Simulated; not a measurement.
# Gap series from Al(111) / 3.5 Å vacuum / Al(111)

Wanted: the decay constant and apparent barrier from a series of gaps about Al(111) / 3.5 Å vacuum / Al(111).

Method: plane-wave DFT, r2SCAN, PAW files; density and current solved under bias between two reservoirs (Landauer), atoms on ideal sites.

Most raw output is cut from this account.

## Step 1: The starting structure

The cell holds 22 atoms: 22 Al. Cell: a = 2.862 Å, b = 2.862 Å, c = 64.242 Å, α = 90.0°, β = 90.0°, γ = 120.0°. It derives from Al. Regions: left lead, 11 atoms (11 Al); right lead, 11 atoms (11 Al). Vacuum lies along c.

## Step 2: Gap of 3.5 Å

The density is solved on a 8×8 mesh with one point along the slab's normal, since vacuum closes the cell; the transmission takes a finer 18×18 mesh, because tunnelling weighs small parts of the zone. The current is taken at 300 K, and the energy step of 0.036 eV resolves that Fermi function; the density is filled with the wider smearing of 0.1 eV, which the coarser mesh needs. The outer part of each lead acts as a reservoir.

Input file input.yaml:

```yaml
crystal:
  lattice:
    - [2.862347037, 0.0, 0.0]
    - [-1.4311735185, 2.4788652485, 0.0]
    - [0.0, 0.0, 64.2419313834]
  atoms:
    - { symbol: Al, position: [0.0, 0.0, 0.1089631001] }
    - { symbol: Al, position: [0.3333333333, 0.6666666667, 0.1453427126] }
    - { symbol: Al, position: [0.6666666667, 0.3333333333, 0.1817223251] }
    - { symbol: Al, position: [0.0, 0.0, 0.2181019376] }
    - { symbol: Al, position: [0.3333333333, 0.6666666667, 0.2544815501] }
    - { symbol: Al, position: [0.6666666667, 0.3333333333, 0.2908611625] }
    - { symbol: Al, position: [0.0, 0.0, 0.327240775] }
    - { symbol: Al, position: [0.3333333333, 0.6666666667, 0.3636203875] }
    - { symbol: Al, position: [0.6666666667, 0.3333333333, 0.4] }
    - { symbol: Al, position: [0.0, 0.0, 0.4363796125] }
    - { symbol: Al, position: [0.3333333333, 0.6666666667, 0.472759225] }
    - { symbol: Al, position: [0.0, 0.0, 0.527240775] }
    - { symbol: Al, position: [0.3333333333, 0.6666666667, 0.5636203875] }
    - { symbol: Al, position: [0.6666666667, 0.3333333333, 0.6] }
    - { symbol: Al, position: [0.0, 0.0, 0.6363796125] }
    - { symbol: Al, position: [0.3333333333, 0.6666666667, 0.672759225] }
    - { symbol: Al, position: [0.6666666667, 0.3333333333, 0.7091388375] }
    - { symbol: Al, position: [0.0, 0.0, 0.7455184499] }
    - { symbol: Al, position: [0.3333333333, 0.6666666667, 0.7818980624] }
    - { symbol: Al, position: [0.6666666667, 0.3333333333, 0.8182776749] }
    - { symbol: Al, position: [0.0, 0.0, 0.8546572874] }
    - { symbol: Al, position: [0.3333333333, 0.6666666667, 0.8910368999] }
kpoints:
  mp_grid: { grid: [8, 8, 1] }
hamiltonian:
  xc: r2scan
scf:
  occupations: { method: fermi_dirac, width: 0.1 }
  max_iter: 80
output:
  current_voltage:
    leads: [[4, 5], [15, 16]]
    bias: [0.25, 0.5, 1.0]
    kmesh: [18, 18]
    de: 0.036
    electrode_ends: [10, 11]
  write_potential: true
  write_density: true
  volumetric_format: npy
  elf: true
```

Launch:

```bash
dft run input.yaml --threads 8 --pin off --max-ram 14336MiB --backend cpu --events-out ev --progress --plain --runs-dir out
```

Wall time 2.3 min (8 threads of Arm Neoverse V2, shared host); peak memory 4.5 GiB; 15 min of CPU time.

Numbers from this step:

* free energy: -11887.5318 eV
* energy at zero smearing: -11887.3926 eV
* Fermi energy: 5.503 eV
* conductance at 0 V: 6.40e14 S/m²
* conductance at 0 V per cell: 0.5861 G₀
* current at 0.25 V: 1.11e-5 A
* voltage drop at 0.25 V: 0.1274 V
* current at 0.5 V: 2.20e-5 A
* voltage drop at 0.5 V: 0.2582 V
* current at 1 V: 4.42e-5 A
* voltage drop at 1 V: 0.5450 V
* cell area: 7.095 Å²
* I/V at the lowest positive bias, per cell: 0.5747 G₀

Cell area 7.095 Å². Current through one cell, I against bias:

| bias (V) | current through one cell, I (μA) |
| --- | --- |
| 0.000 | 0 |
| 0.250 | 11.1 |
| 0.500 | 22.0 |
| 1.000 | 44.2 |

Curves for up to five of the biases; the window between the two Fermi levels is ±V/2. Transmission per spin, zone mean against energy, zero at the mean Fermi level; read off at these points:

| energy (eV) | 0 V | 0.25 V | 0.5 V | 1 V |
| --- | --- | --- | --- | --- |
| -0.792 | - | - | - | 0.551 |
| -0.720 | - | - | - | 0.563 |
| -0.648 | - | - | - | 0.581 |
| -0.540 | - | - | 0.606 | 0.553 |
| -0.468 | - | - | 0.590 | 0.570 |
| -0.396 | - | 0.596 | 0.581 | 0.553 |
| -0.324 | - | 0.584 | 0.577 | 0.554 |
| -0.252 | 0.606 | 0.594 | 0.579 | 0.590 |
| -0.144 | 0.562 | 0.562 | 0.559 | 0.583 |
| -0.072 | 0.576 | 0.593 | 0.588 | 0.562 |
| 0.000 | 0.590 | 0.566 | 0.558 | 0.543 |
| 0.036 | 0.590 | 0.577 | 0.554 | 0.552 |
| 0.072 | 0.584 | 0.578 | 0.554 | 0.556 |
| 0.108 | 0.593 | 0.582 | 0.570 | 0.555 |
| 0.144 | 0.575 | 0.575 | 0.572 | 0.557 |
| 0.180 | 0.601 | 0.601 | 0.585 | 0.558 |
| 0.252 | 0.595 | 0.596 | 0.590 | 0.567 |
| 0.324 | - | 0.604 | 0.604 | 0.580 |
| 0.396 | - | 0.625 | 0.602 | 0.585 |
| 0.468 | - | - | 0.622 | 0.599 |
| 0.540 | - | - | 0.644 | 0.604 |
| 0.648 | - | - | - | 0.620 |
| 0.720 | - | - | - | 0.650 |
| 0.792 | - | - | - | 0.663 |

Table of open channels of the leads at 0 V, zone mean by energy, zero at the Fermi level:

| energy (eV) | channels left | channels right |
| --- | --- | --- |
| -0.288 | 1.21 | 1.21 |
| -0.252 | 1.21 | 1.21 |
| -0.216 | 1.23 | 1.23 |
| -0.180 | 1.19 | 1.19 |
| -0.144 | 1.17 | 1.17 |
| -0.108 | 1.15 | 1.15 |
| -0.072 | 1.15 | 1.15 |
| -0.036 | 1.30 | 1.30 |
| 0.000 | 1.30 | 1.30 |
| 0.036 | 1.34 | 1.34 |
| 0.072 | 1.34 | 1.34 |
| 0.108 | 1.30 | 1.30 |
| 0.144 | 1.30 | 1.30 |
| 0.180 | 1.30 | 1.30 |
| 0.216 | 1.30 | 1.30 |
| 0.252 | 1.30 | 1.30 |
| 0.288 | 1.37 | 1.37 |

Table of Hartree potential energy less that at 0 V, planar mean by z:

| z (Å) | 0.25 V (eV) | 0.5 V (eV) | 1 V (eV) |
| --- | --- | --- | --- |
| 2 | 0.0343 | 0.0659 | 0.164 |
| 4 | 0.0807 | 0.159 | 0.358 |
| 6 | 0.122 | 0.237 | 0.493 |
| 8 | 0.125 | 0.246 | 0.502 |
| 10 | 0.122 | 0.239 | 0.483 |
| 12 | 0.118 | 0.231 | 0.466 |
| 14 | 0.110 | 0.213 | 0.429 |
| 16 | 0.0992 | 0.194 | 0.393 |
| 18 | 0.0877 | 0.176 | 0.360 |
| 20 | 0.0778 | 0.154 | 0.306 |
| 22 | 0.0676 | 0.139 | 0.288 |
| 24 | 0.0667 | 0.139 | 0.292 |
| 26 | 0.0598 | 0.124 | 0.256 |
| 28 | 0.0567 | 0.117 | 0.240 |
| 30 | 0.0626 | 0.126 | 0.246 |
| 32 | 0.00849 | 0.0142 | 0.0178 |
| 34 | -0.0575 | -0.115 | -0.247 |
| 36 | -0.0450 | -0.0882 | -0.190 |
| 38 | -0.0504 | -0.0993 | -0.212 |
| 40 | -0.0578 | -0.115 | -0.251 |
| 42 | -0.0579 | -0.114 | -0.248 |
| 44 | -0.0725 | -0.145 | -0.305 |
| 46 | -0.0748 | -0.146 | -0.308 |
| 48 | -0.0929 | -0.182 | -0.381 |
| 50 | -0.105 | -0.206 | -0.429 |
| 52 | -0.114 | -0.225 | -0.462 |
| 54 | -0.120 | -0.238 | -0.488 |
| 56 | -0.124 | -0.243 | -0.492 |
| 58 | -0.125 | -0.246 | -0.505 |
| 60 | -0.104 | -0.212 | -0.428 |
| 62 | -0.0625 | -0.129 | -0.248 |
| 64 | -0.0172 | -0.0374 | -0.0545 |

Valence density in the ca plane at fractional y = 0.667, with atoms of Al within 0.2 Å of it. It is the smooth field of the valence electrons, not physical close to the nuclei.

Ten even steps from '0' (0.00 e/Å³) to '9' (0.21 e/Å³), each cell a mean:
```
99999998889998789999999999887899852100000000
99999998889998789999999999887899852100000000
98899998899999889999888999988999853100000000
76679999997568999998767899999866763100000000
65568999984337999987656789999633464100000000
65568999984237999987656789999533464100000000
76678999996558999998667899999755663100000000
98899998899999889999888999988999863100000000
```
Columns run along c (16.0 Å, from fractional 0.72 to 0.97 of the cell), rows up along a (2.9 Å). Atoms in or near the plane, at fractional coordinates: Al at (0.78, 0.33), Al at (0.89, 0.33).

ELF in the ca plane at fractional y = 0.667, with atoms of Al within 0.2 Å of it. It is the smooth field of the valence electrons, not physical close to the nuclei.

Values, 5 rows by 16 columns, each cell a mean:
```
0.61 0.57 0.49 0.52 0.60 0.48 0.50 0.61 0.57 0.49 0.50 0.69 0.48 0.09 0.01 0.00
0.54 0.57 0.56 0.54 0.55 0.53 0.58 0.54 0.57 0.57 0.53 0.65 0.54 0.12 0.01 0.00
0.35 0.48 0.61 0.40 0.14 0.60 0.59 0.34 0.47 0.62 0.42 0.18 0.60 0.18 0.01 0.00
0.30 0.45 0.61 0.36 0.11 0.61 0.58 0.29 0.44 0.62 0.39 0.15 0.60 0.19 0.01 0.00
0.48 0.55 0.59 0.51 0.41 0.57 0.61 0.47 0.54 0.60 0.51 0.51 0.58 0.14 0.01 0.00
```
Columns run along c (16.0 Å, from fractional 0.72 to 0.97 of the cell), rows up along a (2.9 Å). Atoms in or near the plane, at fractional coordinates: Al at (0.78, 0.33), Al at (0.89, 0.33).

Electrostatic potential energy in the ca plane at fractional y = 0.667, with atoms of Al within 0.2 Å of it. With pseudopotentials it is smooth inside the atoms' cores, unlike the true potential.

Ten even steps from '0' (-11 eV) to '9' (10 eV), each cell a mean:
```
57752136887677874113676312578766789999999999
57752136887677874113676212578777789999999999
67764357764235776435787534677522478999999999
78877677730001677667888767775000047999999999
89988888611420478888898888872034027899999999
89988888611530478888998888872044027899999999
88887778730001577777888777774000047999999999
67764457763125776445787545677421478999999999
```
Columns run along c (16.0 Å, from fractional 0.72 to 0.97 of the cell; values clipped at the 3rd and 97th percentile), rows up along a (2.9 Å). Atoms in or near the plane, at fractional coordinates: Al at (0.78, 0.33), Al at (0.89, 0.33).

I/V at 0.25 V is 0.5747 G0 per cell.

By hand: at 1 V the transmission averages 0.570 per spin between −V/2 and V/2, so I ≈ G0 T V = 7.748×10⁻⁵ S × 0.570 × 1 V = 4.4e-5 A, against 4.4e-5 A from the program's sum.

## Step 3: The sweep at 4.5 Å, gap 4.5 A, plane to plane

The electrodes are moved to 4.5 Å; the physical settings stay.

The cell differs from the one that the last finished run ended in (c 64.242 → 65.242 Å).

Input file input.yaml:

```yaml
crystal:
  lattice:
    - [2.862347037, 0.0, 0.0]
    - [-1.4311735185, 2.4788652485, 0.0]
    - [0.0, 0.0, 65.2419313834]
  atoms:
    - { symbol: Al, position: [0.0, 0.0, 0.107292961] }
    - { symbol: Al, position: [0.3333333333, 0.6666666667, 0.1431149626] }
    - { symbol: Al, position: [0.6666666667, 0.3333333333, 0.1789369642] }
    - { symbol: Al, position: [0.0, 0.0, 0.2147589658] }
    - { symbol: Al, position: [0.3333333333, 0.6666666667, 0.2505809673] }
    - { symbol: Al, position: [0.6666666667, 0.3333333333, 0.2864029689] }
    - { symbol: Al, position: [0.0, 0.0, 0.3222249705] }
    - { symbol: Al, position: [0.3333333333, 0.6666666667, 0.3580469721] }
    - { symbol: Al, position: [0.6666666667, 0.3333333333, 0.3938689737] }
    - { symbol: Al, position: [0.0, 0.0, 0.4296909752] }
    - { symbol: Al, position: [0.3333333333, 0.6666666667, 0.4655129768] }
    - { symbol: Al, position: [0.0, 0.0, 0.5344870232] }
    - { symbol: Al, position: [0.3333333333, 0.6666666667, 0.5703090248] }
    - { symbol: Al, position: [0.6666666667, 0.3333333333, 0.6061310263] }
    - { symbol: Al, position: [0.0, 0.0, 0.6419530279] }
    - { symbol: Al, position: [0.3333333333, 0.6666666667, 0.6777750295] }
    - { symbol: Al, position: [0.6666666667, 0.3333333333, 0.7135970311] }
    - { symbol: Al, position: [0.0, 0.0, 0.7494190327] }
    - { symbol: Al, position: [0.3333333333, 0.6666666667, 0.7852410342] }
    - { symbol: Al, position: [0.6666666667, 0.3333333333, 0.8210630358] }
    - { symbol: Al, position: [0.0, 0.0, 0.8568850374] }
    - { symbol: Al, position: [0.3333333333, 0.6666666667, 0.892707039] }
kpoints:
  mp_grid: { grid: [8, 8, 1] }
hamiltonian:
  xc: r2scan
scf:
  occupations: { method: fermi_dirac, width: 0.1 }
  max_iter: 80
output:
  current_voltage:
    leads: [[4, 5], [15, 16]]
    bias: [0.25, 0.5, 1.0]
    kmesh: [18, 18]
    de: 0.036
    electrode_ends: [10, 11]
  write_potential: true
  write_density: true
  volumetric_format: npy
```

The job ended after 2.4 min (8 threads; peak memory 4.4 GiB; 16 min of CPU time).

This step gave:

| Item | Value |
| --- | --- |
| free energy | -11887.3417 eV |
| energy at zero smearing | -11887.1977 eV |
| Fermi energy | 5.348 eV |
| conductance at 0 V | 1.64e14 S/m² |
| conductance at 0 V per cell | 0.1501 G₀ |
| current at 0.25 V | 2.86e-6 A |
| voltage drop at 0.25 V | 0.2176 V |
| current at 0.5 V | 5.88e-6 A |
| voltage drop at 0.5 V | 0.4387 V |
| current at 1 V | 1.23e-5 A |
| voltage drop at 1 V | 0.8906 V |
| I/V at the lowest positive bias, per cell | 0.1477 G₀ |

Cell area 7.095 Å². Table of current through one cell, I by bias:

| bias (V) | current through one cell, I (μA) |
| --- | --- |
| 0.000 | 0 |
| 0.250 | 2.86 |
| 0.500 | 5.88 |
| 1.000 | 12.3 |

I/V at 0.25 V is 0.1477 G0 per cell, against 0.5747 at 3.5 Å.

## Step 4: Gap of 5.5 Å, plane to plane

The gap changes to 5.5 Å.

The cell differs from the one that the last finished run ended in (c 65.242 → 66.242 Å).

Input file input.yaml:

```yaml
crystal:
  lattice:
    - [2.862347037, 0.0, 0.0]
    - [-1.4311735185, 2.4788652485, 0.0]
    - [0.0, 0.0, 66.2419313834]
  atoms:
    - { symbol: Al, position: [0.0, 0.0, 0.1056732473] }
    - { symbol: Al, position: [0.3333333333, 0.6666666667, 0.1409544736] }
    - { symbol: Al, position: [0.6666666667, 0.3333333333, 0.1762356999] }
    - { symbol: Al, position: [0.0, 0.0, 0.2115169261] }
    - { symbol: Al, position: [0.3333333333, 0.6666666667, 0.2467981524] }
    - { symbol: Al, position: [0.6666666667, 0.3333333333, 0.2820793787] }
    - { symbol: Al, position: [0.0, 0.0, 0.3173606049] }
    - { symbol: Al, position: [0.3333333333, 0.6666666667, 0.3526418312] }
    - { symbol: Al, position: [0.6666666667, 0.3333333333, 0.3879230574] }
    - { symbol: Al, position: [0.0, 0.0, 0.4232042837] }
    - { symbol: Al, position: [0.3333333333, 0.6666666667, 0.45848551] }
    - { symbol: Al, position: [0.0, 0.0, 0.54151449] }
    - { symbol: Al, position: [0.3333333333, 0.6666666667, 0.5767957163] }
    - { symbol: Al, position: [0.6666666667, 0.3333333333, 0.6120769426] }
    - { symbol: Al, position: [0.0, 0.0, 0.6473581688] }
    - { symbol: Al, position: [0.3333333333, 0.6666666667, 0.6826393951] }
    - { symbol: Al, position: [0.6666666667, 0.3333333333, 0.7179206213] }
    - { symbol: Al, position: [0.0, 0.0, 0.7532018476] }
    - { symbol: Al, position: [0.3333333333, 0.6666666667, 0.7884830739] }
    - { symbol: Al, position: [0.6666666667, 0.3333333333, 0.8237643001] }
    - { symbol: Al, position: [0.0, 0.0, 0.8590455264] }
    - { symbol: Al, position: [0.3333333333, 0.6666666667, 0.8943267527] }
kpoints:
  mp_grid: { grid: [8, 8, 1] }
hamiltonian:
  xc: r2scan
scf:
  occupations: { method: fermi_dirac, width: 0.1 }
  max_iter: 80
output:
  current_voltage:
    leads: [[4, 5], [15, 16]]
    bias: [0.25, 0.5, 1.0]
    kmesh: [18, 18]
    de: 0.036
    electrode_ends: [10, 11]
  write_potential: true
  write_density: true
  volumetric_format: npy
```

It took 2.5 min on 8 threads; peak memory 4.5 GiB; 17 min of CPU time.

Numbers from this step:

- free energy: -11887.2790 eV
- energy at zero smearing: -11887.1329 eV
- Fermi energy: 5.205 eV
- conductance at 0 V: 3.79e13 S/m²
- conductance at 0 V per cell: 0.03468 G₀
- current at 0.25 V: 5.59e-7 A
- voltage drop at 0.25 V: 0.2441 V
- current at 0.5 V: 1.17e-6 A
- voltage drop at 0.5 V: 0.4886 V
- current at 1 V: 2.40e-6 A
- voltage drop at 1 V: 0.9792 V
- I/V at the lowest positive bias, per cell: 0.02886 G₀

Cell area 7.095 Å². The current through one cell, I by bias:

| bias (V) | current through one cell, I (μA) |
| --- | --- |
| 0.000 | 0 |
| 0.250 | 0.559 |
| 0.500 | 1.17 |
| 1.000 | 2.40 |

I/V at 0.25 V is 0.02886 G0 per cell, against 0.1477 at 4.5 Å.

## Step 5: Gap of 6.5 Å, plane to plane

The gap changes to 6.5 Å.

The cell differs from the one that the last finished run ended in (c 66.242 → 67.242 Å).

Input file input.yaml:

```yaml
crystal:
  lattice:
    - [2.862347037, 0.0, 0.0]
    - [-1.4311735185, 2.4788652485, 0.0]
    - [0.0, 0.0, 67.2419313834]
  atoms:
    - { symbol: Al, position: [0.0, 0.0, 0.1041017094] }
    - { symbol: Al, position: [0.3333333333, 0.6666666667, 0.1388582448] }
    - { symbol: Al, position: [0.6666666667, 0.3333333333, 0.1736147802] }
    - { symbol: Al, position: [0.0, 0.0, 0.2083713156] }
    - { symbol: Al, position: [0.3333333333, 0.6666666667, 0.243127851] }
    - { symbol: Al, position: [0.6666666667, 0.3333333333, 0.2778843864] }
    - { symbol: Al, position: [0.0, 0.0, 0.3126409219] }
    - { symbol: Al, position: [0.3333333333, 0.6666666667, 0.3473974573] }
    - { symbol: Al, position: [0.6666666667, 0.3333333333, 0.3821539927] }
    - { symbol: Al, position: [0.0, 0.0, 0.4169105281] }
    - { symbol: Al, position: [0.3333333333, 0.6666666667, 0.4516670635] }
    - { symbol: Al, position: [0.0, 0.0, 0.5483329365] }
    - { symbol: Al, position: [0.3333333333, 0.6666666667, 0.5830894719] }
    - { symbol: Al, position: [0.6666666667, 0.3333333333, 0.6178460073] }
    - { symbol: Al, position: [0.0, 0.0, 0.6526025427] }
    - { symbol: Al, position: [0.3333333333, 0.6666666667, 0.6873590781] }
    - { symbol: Al, position: [0.6666666667, 0.3333333333, 0.7221156136] }
    - { symbol: Al, position: [0.0, 0.0, 0.756872149] }
    - { symbol: Al, position: [0.3333333333, 0.6666666667, 0.7916286844] }
    - { symbol: Al, position: [0.6666666667, 0.3333333333, 0.8263852198] }
    - { symbol: Al, position: [0.0, 0.0, 0.8611417552] }
    - { symbol: Al, position: [0.3333333333, 0.6666666667, 0.8958982906] }
kpoints:
  mp_grid: { grid: [8, 8, 1] }
hamiltonian:
  xc: r2scan
scf:
  occupations: { method: fermi_dirac, width: 0.1 }
  max_iter: 80
output:
  current_voltage:
    leads: [[4, 5], [15, 16]]
    bias: [0.25, 0.5, 1.0]
    kmesh: [18, 18]
    de: 0.036
    electrode_ends: [10, 11]
  write_potential: true
  write_density: true
  volumetric_format: npy
```

Elapsed: 2.6 min, on 8 threads; peak memory 4.6 GiB; 17 min of CPU time.

Numbers from this step:

```yaml
free_energy: -11887.2605 eV
energy_at_zero_smearing: -11887.1139 eV
fermi_energy: 5.068 eV
conductance_at_0_v: 9.72e12 S/m²
conductance_at_0_v_per_cell: 0.008903 G₀
current_at_0p25_v: 8.52e-8 A
voltage_drop_at_0p25_v: 0.2481 V
current_at_0p5_v: 1.75e-7 A
voltage_drop_at_0p5_v: 0.4962 V
current_at_1_v: 3.63e-7 A
voltage_drop_at_1_v: 0.9928 V
i_v_at_the_lowest_positive_bias_per_cell: 0.004399 G₀
```

Cell area 7.095 Å². Table of current through one cell, I by bias:

| bias (V) | current through one cell, I (nA) |
| --- | --- |
| 0.000 | 0 |
| 0.250 | 85.2 |
| 0.500 | 175 |
| 1.000 | 363 |

I/V at 0.25 V is 0.004399 G0 per cell, against 0.02886 at 5.5 Å. The conductance at 0 V is 2.0 times that: the program adds narrow levels between its energy steps, which lift the value at 0 V over the thermal mean of the listed points, 0.0054, and weigh less under bias.

By hand for the two widest gaps: β = ln(0.0289/0.00440) / (6.5 − 5.5) Å = 1.88 Å⁻¹, and ħ²β²/8m = 0.9525 eV Å² × β² = 3.37 eV.

## Step 6: All levels side by side

Times are for 8 threads of Arm Neoverse V2, shared host. The series side by side:

| no. | gap (A, plane to plane) | I/V at the lowest positive bias, per cell (G₀) | current at 0.25 V (A) | current at 0.5 V (A) | time | memory (GiB) |
| --- | --- | --- | --- | --- | --- | --- |
| 1 | 3.5 | 0.5747 | 1.11e-5 | 2.20e-5 | 2.3 min | 4.5 |
| 2 | 4.5 | 0.1477 | 2.86e-6 | 5.88e-6 | 2.4 min | 4.4 |
| 3 | 5.5 | 0.02886 | 5.59e-7 | 1.17e-6 | 2.5 min | 4.5 |
| 4 | 6.5 | 0.004399 | 8.52e-8 | 1.75e-7 | 2.6 min | 4.6 |

The runs together. Table of transmission per spin at 0 V, zone mean by energy, zero at the Fermi level:

| energy (eV) | 3.5 | 4.5 | 5.5 | 6.5 |
| --- | --- | --- | --- | --- |
| -0.288 | 0.596 | 0.142 | 0.0253 | 0.00339 |
| -0.252 | 0.606 | 0.176 | 0.0248 | 0.00346 |
| -0.216 | 0.593 | 0.142 | 0.0251 | 0.00357 |
| -0.180 | 0.572 | 0.141 | 0.0256 | 0.00368 |
| -0.144 | 0.562 | 0.140 | 0.0260 | 0.00380 |
| -0.108 | 0.554 | 0.140 | 0.0265 | 0.00393 |
| -0.072 | 0.576 | 0.141 | 0.0270 | 0.00405 |
| -0.036 | 0.586 | 0.147 | 0.0279 | 0.00422 |
| 0.000 | 0.590 | 0.148 | 0.0398 | 0.00720 |
| 0.036 | 0.590 | 0.153 | 0.0328 | 0.00459 |
| 0.072 | 0.584 | 0.176 | 0.0300 | 0.00469 |
| 0.108 | 0.593 | 0.154 | 0.0320 | 0.00520 |
| 0.144 | 0.575 | 0.155 | 0.0384 | 0.00506 |
| 0.180 | 0.601 | 0.158 | 0.0323 | 0.00521 |
| 0.216 | 0.593 | 0.161 | 0.0331 | 0.00540 |
| 0.252 | 0.595 | 0.164 | 0.0339 | 0.00560 |
| 0.288 | 0.601 | 0.167 | 0.0485 | 0.00585 |

## Step 7: What came out

```yaml
i_v_at_0p25_v_gap_3p5_a: 0.5747 G0 per cell
i_v_at_0p25_v_gap_4p5_a: 0.1477 G0 per cell
i_v_at_0p25_v_gap_5p5_a: 0.02886 G0 per cell
i_v_at_0p25_v_gap_6p5_a: 0.004399 G0 per cell
decay_constant_beta_over_all_gaps: 1.63 Å⁻¹
decay_constant_beta_between_the_two_widest_gaps: 1.88 Å⁻¹
apparent_barrier_2beta_2_8m_from_the_widest_gaps: 3.37 eV
```

In words: Between the two widest gaps the current (at 0.25 V) falls by a factor of 6.6 per ångström (β = 1.9 Å⁻¹), an apparent barrier of 3.4 eV. The gaps are counted from plane to plane of nuclei. Over all gaps β is 1.6 Å⁻¹, lower, since the current saturates towards contact (0.57 G0 per cell at 3.5 Å). An apparent barrier under the work function is expected while the two surface potentials overlap. The conductance at 0 V is 2.0 times I/V at 6.5 Å. At 6.5 Å the program adds narrow levels between its energy steps, which lift the value at 0 V over the thermal mean of the listed points, 0.0054, and weigh less under bias. The decay is taken from the current. At 1 V the share of the bias that falls between the cuts in the two leads rises from 55 % at 3.5 Å to 99.3 % at 6.5 Å. On every other k-point the current at 4.5 Å differs by up to 6.5 % (at 0.25 V), a sign, though no proof, that the mesh serves.

[Logs are printed without paths, hosts, clocks, repeated set-up lines and the standing remarks that a program may print on its own settings, such as how far it seeks lower states.]

[Hosts, paths, dates, database ids (printed as entryN), source tags and the programs' standing remarks are cut or masked in the printed files.]
